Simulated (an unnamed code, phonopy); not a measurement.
## Sr2C (hypothetical): energy less the reference against volume, fitted and tested on a withheld row

System: Sr2C (hypothetical), 2 Sr and 1 C in the cell, space group Fm-3m. From the study “Grüneisen parameters and expansion of Sr2C (hypothetical, Fm-3m)”.

Method: DFT PBEsol, scalar-relativistic, plane waves, PAW (unnamed code). Settings shared by all rows: cutoff 420 eV. Imaginary modes appear at V/V0 = 0.97, 0.985, 1, 1.015, 1.03 and 1.05, so too few stable volumes remain for a free-energy fit. In a metal soft modes also hang on the k-mesh and the smearing, which were not converged here.

Computed values, one withheld:

```
volume (Å³/atom)  energy less the reference (meV/atom)
            23.4                                 2.564
          23.762                                 0.585
          24.124                                 0.000
          24.486                                 0.679
          24.848                                 2.518
           25.33                                     ?
```

**Question.** What energy less the reference should the row at volume = 25.33 Å³/atom hold? Fit a suitable law to the other rows.

**Law.** Energy against volume follows the Birch–Murnaghan form, which is a polynomial in the Eulerian strain: second order (which fixes B′ at 4), a parabola in t = (V/24.486)^(−2/3) − 1. In symbols, E = c0 + c1 t + c2 t², with energy less the reference in meV/atom.

**Fit.** Least squares on 5 rows gives c0 = 0.67133, c1 = -129.535 and c2 = 6221.36.

```
volume (Å³/atom)           t  computed      fit  computed − fit
            23.4    0.030706     2.564   2.5596          0.0044
          23.762    0.020211     0.585   0.5946         -0.0096
          24.124    0.009979     0.000  -0.0018          0.0018
          24.486           0     0.679   0.6713          0.0077
          24.848  -0.0097361     2.518   2.5222         -0.0042
```

The slope vanishes at t = 0.01041, so the minimum lies at V = 24.486 × (1 + t)^(−3/2) = 24.11 Å³/atom. There B = V d²E/dV² = (4/9)(1 + t)² (d²E/dt²) / V = 37.5 GPa.

**Prediction.** At volume = 25.33 Å³/atom, t = -0.022339, so the law predicts 6.6695 meV/atom. The computed value is 6.612 meV/atom, 0.0575 below the prediction. The row lies beyond the fitted rows, so this is an extrapolation. The miss is 9.3 times the rms residual of the fit, 0.0062.

So the prediction fails: the law follows the fitted rows but not this one.

Measured cost of this study's runs, whether or not they are used above (unnamed code, PBEsol, Sr2C, 3 atoms, cutoff 420 eV), all on 4 threads of Intel Xeon Platinum 8375C at 2.90GHz (Ice Lake), shared host:

| run | k-mesh | q-mesh | runs | wall time |
| --- | --- | --- | --- | --- |
| SCF | 4×4×4 | – | 1 | 0.38 s |
| cell relaxation | 10×10×10 | – | 1 | 6.6 s |
| cell relaxation | 12×12×12 | – | 2 | 2.2 to 4 s each |
| DFPT phonons | 12×12×12 | 4×4×4 | 6 | 4.2 to 4.5 min each |
| SCF | 12×12×12 | – | 5 | 0.94 to 1 s each |

[Logs are printed without paths, hosts, clocks, repeated set-up lines and the standing remarks that a program may print on its own settings, such as how far it seeks lower states.]

[Hosts, paths, dates, database ids (printed as entryN), source tags and the programs' standing remarks are cut or masked in the printed files.]

[A step with changed settings may run another functional than the one named; its input shows which.]
